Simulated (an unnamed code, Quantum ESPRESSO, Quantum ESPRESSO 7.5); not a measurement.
## STM maps of 1T-TiSe2, 1 layer

Aim: filled- and empty-state images of 1T-TiSe2, 1 layer in the Tersoff-Hamann picture.

Method: plane-wave DFT, PBE, GBRV ultrasoft pseudopotentials (geometry and cross-check by the unnamed code with PAW datasets; geometry under PBE), in Quantum ESPRESSO 7.5.

Report form: the programs' logs are mostly left out.

## Step 1: Set-up

The cell holds 3 atoms: 2 Se and 1 Ti. Cell: a = 3.540 Å, b = 3.540 Å, c = 19.405 Å, α = 90.0°, β = 90.0°, γ = 120.0°. It derives from TiSe2. Vacuum lies along c.

## Step 2: Geometry from the unnamed code

The geometry comes first, from a plane-wave PAW code, so that the later runs on this slab share one structure.

Input file input.yaml:

```yaml
crystal:
  lattice:
    - [3.54, 0.0, 0.0]
    - [-1.77, 3.0657299294, 0.0]
    - [0.0, 0.0, 19.4049375912]
  atoms:
    - { symbol: Se, position: [0.6666666667, 0.3333333333, 0.4122662061] }
    - { symbol: Ti, position: [0.0, 0.0, 0.5] }
    - { symbol: Se, position: [0.3333333333, 0.6666666667, 0.5877337939] }
kpoints:
  mp_grid: { grid: [12, 12, 1] }
hamiltonian:
  xc: pbe
scf:
  occupations: { method: fermi_dirac, width: 0.05 }
  convergence: { dr2_threshold: 1.0e-08 }
relax:
  f_tol: 0.02
output:
  write_potential: true
  write_density: true
  volumetric_format: npy
```

Run with:

```
$ dft run input.yaml --threads 4 --pin off --max-ram 8192MiB --backend cpu --events-out ev --progress --plain --runs-dir out
```

Elapsed: 5.1 s, on 4 threads of Arm Neoverse V2, shared host; peak memory 0.55 GiB.

Relaxation path:

```
step  energy less that of the first step (eV)  largest force component (eV/Å)
   1                                   0.0000                          1.3925
   2                                  -0.2041                          0.4302
   3                                  -0.2215                          0.0339
   4                                  -0.2216                          0.0001
```

The atoms that moved most (Å):

```
atom     dx     dy      dz  length
 Se1  0.000  0.000   0.154   0.154
 Se3  0.000  0.000  -0.154   0.154
```

Final coordinates:

```xyz
3
Lattice="3.5400 0.0000 0.0000 -1.7700 3.0657 0.0000 0.0000 0.0000 19.4049" Properties=species:S:1:pos:R:3
Se    1.7700    1.0219    8.1539
Ti    0.0000    0.0000    9.7025
Se    0.0000    2.0438   11.2511
```

The relaxation lowers the energy by 74 meV an atom.

This step gave:

| Property | Result |
| --- | --- |
| free energy | -13441.1921 eV |
| energy at zero smearing | -13441.1883 eV |
| smearing term TS | 0.007708 eV |
| Fermi energy | -0.7406 eV |
| symmetry operations | 12 |

## Step 3: SCF with pw.x

Both faces are alike, so no dipole correction is needed.

Level of this step: plane-wave DFT, PBE, GBRV ultrasoft pseudopotentials (Quantum ESPRESSO 7.5).

Input file scf.in:

```
&control
  prefix = 'scf'
  outdir = './out'
  pseudo_dir = './pseudo'
  calculation = 'scf'
  tprnfor = .true.
/
&system
  ibrav = 0
  nat = 3
  ntyp = 2
  ecutwfc = 40
  ecutrho = 200
  occupations = 'smearing'
  smearing = 'gaussian'
  degauss = 0.01
/
&electrons
  conv_thr = 1e-07
  mixing_beta = 0.4
  electron_maxstep = 120
  mixing_mode = 'local-TF'
/
ATOMIC_SPECIES
  Se  78.9710  se_pbe_v1.uspp.F.UPF
  Ti  47.8670  ti_pbe_v1.4.uspp.F.UPF
CELL_PARAMETERS angstrom
  3.54000000000178 0.00000000000000 0.00000000000000
  -1.77000000000089 3.06572992939846 0.00000000000000
  0.00000000000000 0.00000000000000 19.40493759120000
ATOMIC_POSITIONS crystal
  Se  0.666666666667 0.333333333333 0.420195145992
  Ti  0.000000000000 0.000000000000 0.500000000000
  Se  0.333333333333 0.666666666667 0.579804854008
K_POINTS automatic
  12 12 1 0 0 0
```

Run with:

```
$ OMP_NUM_THREADS=1 mpirun -n 4 pw.x -nk 4 -in scf.in > scf.out
```

Numbers from this step:

| Item | Value |
| --- | --- |
| free energy | -2812.3350 eV |
| energy at zero smearing | -2812.3307 eV |
| Fermi energy | -1.284 eV |

## Step 4: Electrostatic potential

The electrostatic potential (plot_num = 11) is written and averaged over planes.

Input file pot.in:

```
&inputpp
  prefix = 'scf'
  outdir = './out'
  filplot = 'pot.dat'
  plot_num = 11
/
```

Run with:

```
$ OMP_NUM_THREADS=1 mpirun -n 4 pp.x -in pot.in > pot.out
```

This step gave:

```
work function of the upper face                                       : 5.359 eV
slope of the potential above                                          : 3.45e-5 eV/Å
upper vacuum line continued to the top atoms, over the Fermi level    : 5.359 eV
work function of the lower face                                       : 5.359 eV
slope of the potential below                                          : -4.28e-5 eV/Å
lower vacuum line continued to the bottom atoms, over the Fermi level : 5.359 eV
```

Electrostatic potential energy of an electron; zero at the Fermi level. Potential energy, planar mean against z:

```
z (Å)  potential energy, planar mean (eV)
  0.0                                5.36
  0.5                                5.36
  1.0                                5.36
  1.5                                5.36
  2.0                                5.36
  2.5                                5.36
  3.0                                5.36
  3.5                                5.36
  4.0                                5.36
  4.5                                5.36
  5.0                                5.35
  5.5                                5.34
  6.0                                5.29
  6.5                                5.03
  7.0                                3.88
  7.5                               -1.34
  8.0                               -12.2
  8.5                               -10.1
  9.0                               -5.00
  9.5                               -11.9
 10.0                               -10.5
 10.5                               -4.77
 11.0                               -11.7
 11.5                               -10.6
 12.0                               0.344
 12.5                                4.25
 13.0                                5.11
 13.5                                5.30
 14.0                                5.35
 14.5                                5.36
 15.0                                5.36
 15.5                                5.36
 16.0                                5.36
 16.5                                5.36
 17.0                                5.36
 17.5                                5.36
 18.0                                5.36
 18.5                                5.36
 19.0                                5.36
```

The vacuum is flat to 0.1 meV/Å, so its level is well defined. Inside the slab the curve depends on the local part of the pseudopotentials; only the vacuum level has a meaning of its own.

## Step 5: Non-self-consistent run on a denser mesh

An energy window needs more k-points and empty bands than the ground state, and tightly converged tails in the vacuum.

nscf.in is the input of step 3 with these lines changed:

```diff
@@ -1,7 +1,6 @@
 &control
-  prefix = 'scf'
+  prefix = 'nscf'
   outdir = './out'
   pseudo_dir = './pseudo'
-  calculation = 'scf'
-  tprnfor = .true.
+  calculation = 'nscf'
 /
@@ -16,5 +15,6 @@
   degauss = 0.01
+  nbnd = 19
 /
 &electrons
-  conv_thr = 1e-07
+  conv_thr = 1e-09
   mixing_beta = 0.4
@@ -22,2 +22,3 @@
   mixing_mode = 'local-TF'
+  diago_full_acc = .true.
 /
@@ -35,2 +36,2 @@
 K_POINTS automatic
-  12 12 1 0 0 0
+  24 24 1 0 0 0
```

Run with:

```
$ cp -r out/scf.save out/nscf.save
$ cp out/scf.xml out/nscf.xml
$ OMP_NUM_THREADS=1 mpirun -n 4 pw.x -nk 1 -in nscf.in > nscf.out
```

Read from the output:

```
Fermi energy : -1.260 eV
```

## Step 6: Image for the window -1 to 0 eV

plot_num = 10 sums |ψ|² between emin and emax. In the Tersoff-Hamann picture the current is taken as proportional to this sum, best at low bias; filled states show at negative sample bias.

Input file ildos0.in:

```
&inputpp
  prefix = 'nscf'
  outdir = './out'
  filplot = 'ildos0.dat'
  plot_num = 10
  emin = -2.2601
  emax = -1.2601
/
```

Run with:

```
$ OMP_NUM_THREADS=1 mpirun -n 4 pp.x -in ildos0.in > ildos0.out
```

Read from the output:

| Item | Value |
| --- | --- |
| corrugation, -1 to 0 eV, current set at 2.5 Å | 0.6715 Å |
| decay constant κ of the states from -1 to 0 eV (the density falls as exp(−2κz)) | 1.243 Å⁻¹ |

Window -1 to 0 eV. The planar mean of the window's density by height over the top atom:

```
height over the top atom (Å)  planar mean of the window's density (e/Å³)
                        1.50                                     0.00192
                        1.70                                     0.00117
                        1.90                                      7.1e-4
                        2.10                                      4.3e-4
                        2.30                                      2.7e-4
                        2.50                                      1.6e-4
                        2.70                                      9.9e-5
                        2.90                                      6.0e-5
                        3.10                                      3.6e-5
                        3.30                                      2.2e-5
                        3.50                                      1.4e-5
                        3.70                                      8.7e-6
                        3.90                                      5.4e-6
                        4.10                                      3.0e-6
                        4.30                                      1.4e-6
                        4.50                                      6.1e-7
                        4.70                                      4.7e-7
                        4.90                                      6.5e-7
```

Density over a1 and a2. Window -1 to 0 eV about the Fermi level; constant height, 2.5 Å over the top atom.

Ten even steps from '_' (0.75 × 1e-4 e/Å³) to '@' (3.38 × 1e-4 e/Å³), each cell a mean:
```
______..__..::::::----==++++==++++==++====----::::::..__..______
____......::::------==++++++++**++++++==------::::::......______
____..::::----==++++****####**####****++++------::::..__..______
....::::----==++****####%%%%%%%%####**++++----::::::......____..
::::----==++++**##%%%%%%%%%%%%%%%%##**++++----::::::......____..
::::----++++####%%@@@@@@@@@@@@%%%%##**++==----::..............::
::----==****##%%%%@@@@@@@@@@%%%%##****++----::::..............::
--====++**##%%%%@@@@@@@@@@%%%%%%##**++==--::::..............::::
--++++**####%%%%@@@@@@@@%%%%####**++++==::::::............::--::
====******%%%%%%%%@@%%%%%%##****++====::::::..............::::--
==++++**####%%%%%%%%%%####**++++==------..................::----
====++++****##****##****++++====--::::......____........::::::--
==++==++++++**++++++++==++==------::........____........::::----
--==--============----==--::::::........__________........::::::
----------------------::::::::........__________..........::::::
::::--::----::--::::::::............____________............::::
::::::::::::::::::..........................__................::
................................................................
____....__....__............................................__..
__________..____..........::::::::::::::::::::............______
__________..........::::::--::----::----::::::::..........______
__________....::::::::::::----==----==----::::::..::......______
```
Columns: a1 from 0 to 0.969; rows upwards: a2 from 0 to 0.969.

Tip height over the top atom over a1 and a2. Window -1 to 0 eV about the Fermi level; constant current, set by the mean density at 2.5 Å.

Ten even steps from '_' (2.11 Å) to '@' (2.77 Å), each cell a mean:
```
______..------==++++****##############******++++==------..______
____::::--====******##########%%########******++==----::..______
..------==****######%%%%%%%%%%%%%%%%%%####****++==------..__..__
::--====******##%%%%%%%%%%@@%%%%%%%%%%####****++==----::::__..::
--==++****####%%%%%%@@@@@@@@@@%%%%%%%%####****++==--::::....--::
==++++**####%%%%@@@@@@@@@@@@@@@@%%%%%%##****++++==--::::::::----
++****####%%%%%%@@@@@@@@@@@@@@%%%%%%%%##****++==----::::::----==
++****####%%%%@@@@@@@@@@@@@@@@%%%%####****++++==--::::::----==++
**######%%%%@@@@@@@@@@@@@@@@%%%%######**++++==--::::::::----++++
**####%%%%%%%%@@@@@@@@@@%%%%%%%%##****++++====--::::::--====++**
**####%%%%%%%%%%@@%%%%%%%%%%####******++==----::..::----====++**
**########%%%%%%%%%%%%######****++++====--::::::::::::====++++**
**##**%%####%%%%####%%######****++==----::::....::::----====++**
++******####**##********++++++====--::::........::::::======++++
++**++************++**++======----::::..........::::::--====++++
==++++++++++++++++======--------::::::........::..::--------====
----====--==----------::::::::::::::::::::::::::::::::::--------
--------------::--::::::::::::----::::--::::----::::::::::::--::
::::::..::::::::::::::::::--------==--====--------::::::::::::::
__________......::::------====================------::::..__..__
________....::::------++==++++**++++**++++++++==----::::::__..__
________..::::--====++++++**************++++++====--::::..______
```
Columns: a1 from 0 to 0.969; rows upwards: a2 from 0 to 0.969.

Density of the states in the window in the ca plane at fractional y = 0.000, with atoms of Ti within 0.2 Å of it.

Ten steps, logarithmic in the rise over the least value, from '0' (0.00 Å⁻³) to '9' (0.11 Å⁻³), each cell a mean:
```
00000000000000001112346899743211000000000000
00000000000000001223455666654432110000000000
00000000000000012345555444555543210000000000
00000000000000012355665433566654321000000000
00000000000000012456665433566654321000000000
00000000000000012345665434566554211000000000
00000000000000011234555555555432210000000000
00000000000000001112346888654321100000000000
00000000000000000001245899643211000000000000
```
Columns run along c (16.0 Å, from fractional 0.05 to 0.87 of the cell), rows up along a (3.5 Å). Atoms in or near the plane, at fractional coordinates: Ti at (0.50, 0.00).

Shared out to the nearest atoms, the density of the states in the window has 73 % on Se; its largest share on one atom is 37 % (Se3), and it takes 3 of the 3 atoms to pass 80 %.

## Step 7: States from 0 to 1 eV

Input file ildos1.in:

```
&inputpp
  prefix = 'nscf'
  outdir = './out'
  filplot = 'ildos1.dat'
  plot_num = 10
  emin = -1.2601
  emax = -0.2601
/
```

Run with:

```
$ OMP_NUM_THREADS=1 mpirun -n 4 pp.x -in ildos1.in > ildos1.out
```

Read from the output:

```
decay constant κ of the states from 0 to 1 eV (the density falls as exp(−2κz)) : 1.263 Å⁻¹
```

Window 0 to 1 eV. Planar mean of the window's density against height over the top atom:

```
height over the top atom (Å)  planar mean of the window's density (e/Å³)
                        1.50                                     0.00212
                        1.70                                     0.00132
                        1.90                                      8.1e-4
                        2.10                                      5.0e-4
                        2.30                                      3.0e-4
                        2.50                                      1.9e-4
                        2.70                                      1.2e-4
                        2.90                                      7.5e-5
                        3.10                                      5.0e-5
                        3.30                                      3.1e-5
                        3.50                                      1.7e-5
                        3.70                                      7.0e-6
                        3.90                                      3.2e-6
                        4.10                                      3.8e-6
                        4.30                                      5.5e-6
                        4.50                                      5.4e-6
                        4.70                                      2.6e-6
                        4.90                                     -1.1e-6
```

## Step 8: Image for the window -0.3 to 0 eV

Input file ildos2.in:

```
&inputpp
  prefix = 'nscf'
  outdir = './out'
  filplot = 'ildos2.dat'
  plot_num = 10
  emin = -1.5601
  emax = -1.2601
/
```

Run with:

```
$ OMP_NUM_THREADS=1 mpirun -n 4 pp.x -in ildos2.in > ildos2.out
```

Window -0.3 to 0 eV. Table of planar mean of the window's density by height over the top atom:

```
height over the top atom (Å)  planar mean of the window's density (e/Å³)
                        1.50                                      7.9e-5
                        1.70                                      4.1e-5
                        1.90                                      2.1e-5
                        2.10                                      1.1e-5
                        2.30                                      6.1e-6
                        2.50                                      3.4e-6
                        2.70                                      1.8e-6
                        2.90                                      8.5e-7
                        3.10                                      3.4e-7
                        3.30                                      1.7e-7
                        3.50                                      1.9e-7
                        3.70                                      2.3e-7
                        3.90                                      1.8e-7
                        4.10                                      4.2e-8
                        4.30                                     -9.6e-8
                        4.50                                     -1.3e-7
                        4.70                                     -5.4e-8
                        4.90                                      7.2e-8
```

## Step 9: Image for the window 0 to 2.2 eV

Input file ildos3.in:

```
&inputpp
  prefix = 'nscf'
  outdir = './out'
  filplot = 'ildos3.dat'
  plot_num = 10
  emin = -1.2601
  emax = 0.9399
/
```

Run with:

```
$ OMP_NUM_THREADS=1 mpirun -n 4 pp.x -in ildos3.in > ildos3.out
```

Numbers from this step:

| Quantity | Value |
| --- | --- |
| decay constant κ of the states from 0 to 2.2 eV (the density falls as exp(−2κz)) | 1.127 Å⁻¹ |

Window 0 to 2.2 eV. Table of planar mean of the window's density by height over the top atom:

```
height over the top atom (Å)  planar mean of the window's density (e/Å³)
                        1.50                                     0.00562
                        1.70                                     0.00374
                        1.90                                     0.00247
                        2.10                                     0.00161
                        2.30                                     0.00104
                        2.50                                      6.7e-4
                        2.70                                      4.5e-4
                        2.90                                      3.1e-4
                        3.10                                      2.2e-4
                        3.30                                      1.4e-4
                        3.50                                      7.8e-5
                        3.70                                      3.6e-5
                        3.90                                      1.9e-5
                        4.10                                      2.1e-5
                        4.30                                      2.9e-5
                        4.50                                      2.7e-5
                        4.70                                      1.4e-5
                        4.90                                     -4.0e-6
```

(Continued in part 2 of 2.)

[Logs are printed without paths, hosts, clocks, repeated set-up lines and the standing remarks that a program may print on its own settings, such as how far it seeks lower states.]

[Hosts, paths, dates, database ids (printed as entryN), source tags and the programs' standing remarks are cut or masked in the printed files.]

[Maps of the electrostatic potential energy from the unnamed code leave out the sawtooth potential of an applied field or a dipole correction, so their vacuum need not be flat; planar profiles and work functions include it.]
